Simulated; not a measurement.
# Ge7H (hydrogen-terminated (111) film, 14 layers): band gap by G0W0 on PBEsol

Wanted: the fundamental gap of Ge7H (hydrogen-terminated (111) film, 14 layers) with a many-body correction, and what it costs.

Program: an electronic-structure code. Level of theory: PBEsol, then G0W0 on it, plane waves, PAW. Results are calculated unless marked as measured.

### Step 1. Starting point

The cell holds 16 atoms: 14 Ge and 2 H. Its edges and angles: a = 4.001 Å, b = 4.001 Å, c = 74.200 Å, α = 90.0°, β = 90.0°, γ = 120.0°. It derives from Ge. Vacuum lies along c.

The start is a generated structure, not a measured one. The Coulomb interaction is cut off across the vacuum.

### Step 2. Relaxing the structure

Gaps follow bond lengths, so the structure is brought to rest first.

This step: DFT, PBEsol, plane waves, PAW; PAW set soft_1.

Contents of input.yaml:

```yaml
crystal:
  lattice:
    - [4.000810168, 0.0, 0.0]
    - [-2.000405084, 3.4648032412, 0.0]
    - [0.0, 0.0, 74.2]
  atoms:
    - { symbol: Ge, position: [0.333333333, 0.666666667, 0.3624221776] }
    - { symbol: Ge, position: [0.0, 0.0, 0.3734284033] }
    - { symbol: Ge, position: [0.0, 0.0, 0.4064470804] }
    - { symbol: Ge, position: [0.666666667, 0.333333333, 0.4174533061] }
    - { symbol: Ge, position: [0.666666667, 0.333333333, 0.450471984] }
    - { symbol: Ge, position: [0.333333333, 0.666666667, 0.4614782097] }
    - { symbol: Ge, position: [0.333333333, 0.666666667, 0.4944968868] }
    - { symbol: Ge, position: [0.0, 0.0, 0.5055031132] }
    - { symbol: Ge, position: [0.0, 0.0, 0.5385217903] }
    - { symbol: Ge, position: [0.666666667, 0.333333333, 0.549528016] }
    - { symbol: Ge, position: [0.666666667, 0.333333333, 0.5825466939] }
    - { symbol: Ge, position: [0.333333333, 0.666666667, 0.5935529196] }
    - { symbol: Ge, position: [0.333333333, 0.666666667, 0.6265715967] }
    - { symbol: Ge, position: [0.0, 0.0, 0.6375778224] }
    - { symbol: H, position: [0.333333333, 0.666666667, 0.3415326894] }
    - { symbol: H, position: [0.0, 0.0, 0.6584673106] }
  periodic: [true, true, false]
kpoints:
  mp_grid: { grid: [6, 6, 1] }
hamiltonian:
  xc: pbesol
  pseudopotentials: { kind: paw, paw: { folder: soft_1 }, xc_functional: pbe }
scf:
  occupations: { method: fermi_dirac, width: 0.02 }
relax:
  f_tol: 0.02
  max_steps: 100
output:
  write_density: true
  write_potential: true
  elf: true
  volumetric_format: npy
```

On the command line:

```sh
$ dft run input.yaml --threads 3 --pin off --max-ram 92160MiB --backend cuda --events-out ev --progress --plain --runs-dir out --devices 1 --max-vram 13GiB
```

Numbers of over 12 decimals in the logs are rounded to 6 here.

The log of the run:

```text
GPUs: using 1 of 1 available (devices: 1).
Engine: dft, x86_64-unknown-linux-gnu
Pseudopotentials: kind: paw
Pseudopotential: Ge, paw, valence charge 14, recommended cutoff 420 eV (normal), soft_1/Ge.paw
Pseudopotential: H, paw, valence charge 1, recommended cutoff 420 eV (normal), soft_1/H.paw
Functional definition: PBEsol
  exchange = pbesol_x
  correlation = pbesol_c
device memory: the entry about to start is reckoned to put 6.9 GiB on a device that reports 68.0 GiB free (of which the cap on the GPU budget leaves the run 13.0 GiB)
GPU FFT provider: cuFFT
GPU libraries: cuBLAS 13.8.2, cuFFT 12.4.0, cuSOLVER 12.3.4
Crystal: 16 atoms, lattice volume = 1028.562 Å³
Basis set: ecut = 420 eV, 20287 PW (Γ), exchange–correlation on 54×54×1000 points (8 copies of the dense FFT grid, shifted against one another)
Bands: 119, of which v1, the nominal top of the filled ones, is band 99 counted from 1 (98 counted from 0)
Symmetry: 12 space group operations
Space group: P-3m1 (ITA 164), of the structure as read, at distance tolerance 1.0e-4 Å
k-points: 7 of 36
Non-local potential: Ge, projectors of the file, l = 0: 2, l = 1: 2, l = 2: 3, l = 3: 1
Non-local potential: H, projectors of the file, l = 0: 2, l = 1: 1
PAW form: soft (Blöchl's): semilocal exchange-correlation on the pseudo side does not see the compensation charge
PAW frozen core: Ge, regenerated for the run's functional, and the local potential with it (the file was generated under x = pbe(κ = 0.804, μ = 0.219515), c = pbe(β = 0.066725))
PAW one-centre angular grid: Ge, 590 points (default); XC on 64 Gauss nodes
PAW one-centre angular grid: H, 110 points (default); XC on 64 Gauss nodes
Initial density: superposition of atomic densities (neutral atoms: chi_scale 0, normalization atom)
Initial wavefunctions: pseudopotential atomic-orbital guess
GPU buffer pool allocated for 364500 grid points (all kernels)
GPU transforms: local potential and band sums: pruned to the plane-wave sphere, on 27×27×500
Functional: x = pbesol(κ = 0.804, μ = 0.123457), c = pbesol(β = 0.046)
iter 1 solved again at ethr=2.27e-3 eV; its pass at ethr=3.10e-3 eV (dr2=4.50e0 eV) is discarded
SCF iter   1: F=—  HF=-59580.548018 eV  |F-HF|=—  |Δ(HF+E_count)|=         —  Δρ=2.30e-2  dr2=4.46e0  ethr=2.27e-3  ⟨swp⟩=2.1  Hψ=4617  notcnv=0
preconditioner: auto → Resta (q_TF=auto, 2.073 Å⁻¹)  ε∞=1.5  [insulator: Δε(μ)=0.314 eV  Ē_g=22.169 eV  σ=0.020 eV  W_gap=1.00  n_scr=186 (ndim 8)  ℏωp=16.3 eV  f_vac=0.662  D(μ)=0.00/eV (n_scr^D=0)  ε∞_Penn≈1.5  vacuum switching on, ρ_ref=3.6e-2 e/Å³]
SCF iter   2: F=—  HF=-59579.789523 eV  |F-HF|=—  |Δ(HF+E_count)|=   7.58e-1  Δρ=1.12e-2  dr2=1.11e0  ethr=2.25e-3  ⟨swp⟩=3.3  Hψ=1351  notcnv=0  defer=5
preconditioner: auto → LDOS  [insulator: Δε(μ)=0.210 eV  Ē_g=22.255 eV  σ=0.020 eV  W_gap=0.99  n_scr=186 (ndim 8)  ℏωp=16.3 eV  f_vac=0.667  D(μ)=0.04/eV (n_scr^D=2)  ε∞_Penn≈1.5  β→1.0]
SCF iter   3: F=—  HF=-59579.898405 eV  |F-HF|=—  |Δ(HF+E_count)|=   1.09e-1  Δρ=4.31e-3  dr2=3.31e0  ethr=5.63e-4  ⟨swp⟩=4.0  Hψ=1435  notcnv=0  defer=87  recentre
SCF iter   4: F=—  HF=-59579.599312 eV  |F-HF|=—  |Δ(HF+E_count)|=   2.99e-1  Δρ=7.45e-4  dr2=1.43e-2  ethr=5.63e-4  ⟨swp⟩=3.7  Hψ=1505  notcnv=0  defer=87
SCF iter   5: F=—  HF=-59579.597349 eV  |F-HF|=—  |Δ(HF+E_count)|=   1.96e-3  Δρ=2.68e-4  dr2=1.28e-3  ethr=7.24e-6  ⟨swp⟩=3.9  Hψ=1820  notcnv=0  defer=87
SCF iter   6: F=—  HF=-59579.597486 eV  |F-HF|=—  |Δ(HF+E_count)|=   1.37e-4  Δρ=8.96e-5  dr2=3.22e-4  ethr=6.47e-7  ⟨swp⟩=2.9  Hψ=1536  notcnv=0  defer=87
SCF iter   7: F=—  HF=-59579.597428 eV  |F-HF|=—  |Δ(HF+E_count)|=   5.82e-5  Δρ=3.31e-5  dr2=4.27e-5  ethr=1.63e-7  ⟨swp⟩=3.3  Hψ=1415  notcnv=0  defer=87
SCF iter   8: F=-59579.597422 eV  HF=-59579.597423 eV  |F-HF|=1.03e-6  |Δ(HF+E_count)|=   5.49e-6  Δρ=1.05e-5  dr2=2.53e-6  ethr=5.05e-9  ⟨swp⟩=14.4  Hψ=8673  notcnv=0
SCF 1 converged in 8 iterations: F = -59579.597422 eV  dr2 = 2.53e-6
  greatest PAW one-centre occupation: 0.998 electrons in one spin orbital (limit 2), on the Ge atom at site 13 (counted from 0), in its partial waves of l = 2
relax step   1: F+E_penalty+E_count = -59579.59742162 eV  Δ(F+E_penalty+E_count) = +0.000e0 eV  max|allowed force component| = 2.698e-1 eV/Å  Δτ_max = 0.0000 Å  (8 SCF iters, dr2 threshold 1.00e-5 eV, accepted)
[...]
relax step   2: F+E_penalty+E_count = -59579.60387529 eV  Δ(F+E_penalty+E_count) = -6.454e-3 eV  max|allowed force component| = 9.746e-2 eV/Å  Δτ_max = 0.0438 Å  (6 SCF iters, dr2 threshold 4.55e-6 eV, accepted)
[...]
relax step   3: F+E_penalty+E_count = -59579.60627643 eV  Δ(F+E_penalty+E_count) = -2.401e-3 eV  max|allowed force component| = 4.644e-3 eV/Å  Δτ_max = 0.0147 Å  (7 SCF iters, dr2 threshold 5.94e-7 eV, accepted)
[...]
relax step   4: F+E_penalty+E_count = -59579.60627639 eV  Δ(F+E_penalty+E_count) = +4.770e-8 eV  max|allowed force component| = 4.675e-3 eV/Å  Δτ_max = 0.0000 Å  (4 SCF iters, accepted)
device memory: the entry about to start is reckoned to put 7.5 GiB (of the 7.7 GiB reckoned in all, the device holds 0.3 GiB already) on a device that reports 65.9 GiB free (of which the cap on the GPU budget leaves the run 12.8 GiB)
NSCF: frozen V_eff on 7 k-points
the band table was solved once a step of the walk had ended and its energy, with any forces and stress, was formed, with the checks that follow a solve (5255 applications of the Hamiltonian). They found nothing against the state; the energy, forces and stress were not computed again (output.eigenvalues in the input reference)
WARN: The output density's exchange-correlation potential varies sharply where the density is thin. Do not read a vacuum level from v_tot or v_xc, or from such a field of the output density. On a cell that repeats whose density bears no net charge and no dipole along the vacuum's axis use v_es (v_loc + v_h of the components); under efield.dipole_correction with no amplitude use v_es + v_field, which holds any externa [...]
SCF converged after 4 iterations
Free energy (F): -59579.606276 eV
Harris-Foulkes:  -59579.606276 eV  (|F-HF|=6.04e-8)
Internal energy: -59579.606206 eV  (E = F + TS)
E sigma→0 (E₀):  -59579.606241 eV
Entropy (-TS):   -0.000070 eV (-0.004 meV/atom)
Fermi energy:    -4.107701 eV
--- Per-component energies (eV) ---
  E_band       = -4605.948260
  E_kinetic    = 1326.198071
  E_local      = -2820655.741692  (includes V_loc(G=0)·N_el)
  E_nonlocal   = 3076.812603
  E_hartree    = 1408336.547480
  E_xc         = -1011.280214
  E_vxc        = -933.156788  (∫ρ·V_xc dr)
  E_paw        = -27619.455023  (= ΣΔE_a)
  E_vpaw       = -4093.477399  (= ΣTr[D̂ρ^β])
  E_aug_tail   = -0.001520  (compensation charges beyond the density's cutoff)
  E_ewald      = 1376954.462959
  E_core_change = 12.851129  (= ΣΔE_core)
  E_smearing   = -0.000070  (= −TS)
  E_closure    = -0.000000  (closes the sum)
  Σ components = -59579.606276   (vs F -59579.606276, Δ=0.00e0)
--- Forces (eV/Å), atoms counted from 1 ---
  atom   1  Ge    -0.00000000     0.00000000     0.00243014
  atom   2  Ge     0.00000000    -0.00000000     0.00377270
  atom   3  Ge     0.00000000     0.00000000    -0.00169380
  atom   4  Ge     0.00000000    -0.00000000    -0.00081826
  atom   5  Ge     0.00000000     0.00000000     0.00165267
  atom   6  Ge     0.00000000    -0.00000000    -0.00456196
  atom   7  Ge    -0.00000000     0.00000000     0.00467549
  atom   8  Ge    -0.00000000    -0.00000000    -0.00467549
  atom   9  Ge    -0.00000000     0.00000000     0.00456196
  atom  10  Ge     0.00000000    -0.00000000    -0.00165267
  atom  11  Ge     0.00000000     0.00000000     0.00081826
  atom  12  Ge     0.00000000    -0.00000000     0.00169380
  atom  13  Ge     0.00000000     0.00000000    -0.00377270
  atom  14  Ge     0.00000000    -0.00000000    -0.00243014
  atom  15  H     -0.00000000    -0.00000000    -0.00452553
  atom  16  H      0.00000000     0.00000000     0.00452553
  max |Σ_I F_I| component: 1.85e-17 eV/Å
--- Band table (eV; the first three rows and the last of 7) ---
  k-point 0: bands = [... 95 lower, -4.4409, -4.4409, -4.2288, -4.2288, -4.0003, -3.9098, -3.8150, -3.7305, ... 16 higher]
  k-point 1: bands = [... 95 lower, -5.1988, -4.9459, -4.8926, -4.6670, -2.9730, -2.5806, -2.5670, -2.4939, ... 16 higher]
  k-point 2: bands = [... 95 lower, -5.9165, -5.6097, -5.5969, -5.3636, -3.4986, -3.4202, -3.1800, -2.9912, ... 16 higher]
  k-point 6: bands = [... 95 lower, -6.8827, -6.6077, -6.6077, -6.6008, -2.5471, -2.5123, -2.5123, -1.8926, ... 16 higher]
  the weakly bound empty levels are not read free of the cell's end (no_gap_told)
--- Relaxed structure (4 steps of the walk, 4 accepted, 0 SCFs on fresh bases) ---
  F+E_penalty+E_count = -59579.60627639 eV   max|allowed force component| = 4.675e-3 eV/Å
  cell:  # Å, volume = 1028.5619 Å³
    - [4.000810, 0.0, 0.0]
    - [-2.000405, 3.464803, 0.0]
    - [0.0, 0.0, 74.2]
  atoms:
    - { symbol: Ge, position: [0.333333, 0.666667, 0.362826] }
    - { symbol: Ge, position: [-4.5190298927417556e-17, -1.3010426076288403e-17, 0.373365] }
    - { symbol: Ge, position: [-4.528878594127054e-17, -1.3010426076288403e-17, 0.406312] }
    - { symbol: Ge, position: [0.666667, 0.333333, 0.417335] }
    - { symbol: Ge, position: [0.666667, 0.333333, 0.450388] }
    - { symbol: Ge, position: [0.333333, 0.666667, 0.461414] }
    - { symbol: Ge, position: [0.333333, 0.666667, 0.494486] }
    - { symbol: Ge, position: [-4.5087839694615634e-17, -1.3010426076288403e-17, 0.505514] }
    - { symbol: Ge, position: [-4.5014557552802296e-17, -1.3010426076288403e-17, 0.538586] }
    - { symbol: Ge, position: [0.666667, 0.333333, 0.549612] }
    - { symbol: Ge, position: [0.666667, 0.333333, 0.582665] }
    - { symbol: Ge, position: [0.333333, 0.666667, 0.593688] }
    - { symbol: Ge, position: [0.333333, 0.666667, 0.626635] }
    - { symbol: Ge, position: [-4.565780183272477e-17, -1.3010426076288403e-17, 0.637174] }
    - { symbol: H, position: [0.333333, 0.666667, 0.341898] }
    - { symbol: H, position: [-4.560389825471765e-17, -1.3010426076288403e-17, 0.658102] }
```

Wall time 14 s (1 × NVIDIA H100 80GB HBM3 (shared by 6 runs) with 3 threads of AMD EPYC 7R13 (Zen 3), shared host); peak memory 1.4 GiB.

Relaxation path:

| step | energy less that of the first step (eV) | largest force component (eV/Å) |
| --- | --- | --- |
| 1 | 0.0000 | 0.2698 |
| 2 | -0.0065 | 0.0975 |
| 3 | -0.0089 | 0.0046 |
| 4 | -0.0089 | 0.0047 |

Forces are held to the 12 operations that the run works with; a distortion that breaks them can't arise in this run.

The atoms that moved most (Å):

```
atom     dx     dy      dz  length
Ge14  0.000  0.000  -0.030   0.030
 Ge1  0.000  0.000   0.030   0.030
 H15  0.000  0.000   0.027   0.027
 H16  0.000  0.000  -0.027   0.027
 Ge3  0.000  0.000  -0.010   0.010
Ge12  0.000  0.000   0.010   0.010
Ge11  0.000  0.000   0.009   0.009
 Ge4  0.000  0.000  -0.009   0.009
```

Final coordinates:

```cif
data_structure
_symmetry_space_group_name_H-M 'P 1'
_symmetry_Int_Tables_number 1
_cell_length_a 4.0008
_cell_length_b 4.0008
_cell_length_c 74.2000
_cell_angle_alpha 90.000
_cell_angle_beta 90.000
_cell_angle_gamma 120.000
_cell_volume 1028.56
loop_
_atom_site_label
_atom_site_type_symbol
_atom_site_fract_x
_atom_site_fract_y
_atom_site_fract_z
_atom_site_occupancy
Ge1 Ge 0.33333 0.66667 0.36283 1
Ge2 Ge 0.00000 0.00000 0.37336 1
Ge3 Ge 0.00000 0.00000 0.40631 1
Ge4 Ge 0.66667 0.33333 0.41734 1
Ge5 Ge 0.66667 0.33333 0.45039 1
Ge6 Ge 0.33333 0.66667 0.46141 1
Ge7 Ge 0.33333 0.66667 0.49449 1
Ge8 Ge 0.00000 0.00000 0.50551 1
Ge9 Ge 0.00000 0.00000 0.53859 1
Ge10 Ge 0.66667 0.33333 0.54961 1
Ge11 Ge 0.66667 0.33333 0.58266 1
Ge12 Ge 0.33333 0.66667 0.59369 1
Ge13 Ge 0.33333 0.66667 0.62664 1
Ge14 Ge 0.00000 0.00000 0.63717 1
H15 H 0.33333 0.66667 0.34190 1
H16 H 0.00000 0.00000 0.65810 1
```

(Continued in part 2 of 3.)

[Paths, hosts, dates, memory and timing lines, banners, echoed tables and standing remarks are left out of the program output.]

[Logs are printed without paths, hosts, clocks, repeated set-up lines and the standing remarks that a program may print on its own settings, such as how far it seeks lower states.]

[Runs of the session that timed out or met a known fault of the program may be left out.]

[Cells called generated may have been cut or substituted from an entry of the Crystallography Open Database or the Materials Project.]

[Hosts, paths, dates, database ids (printed as entryN), source tags and the programs' standing remarks are cut or masked in the printed files.]
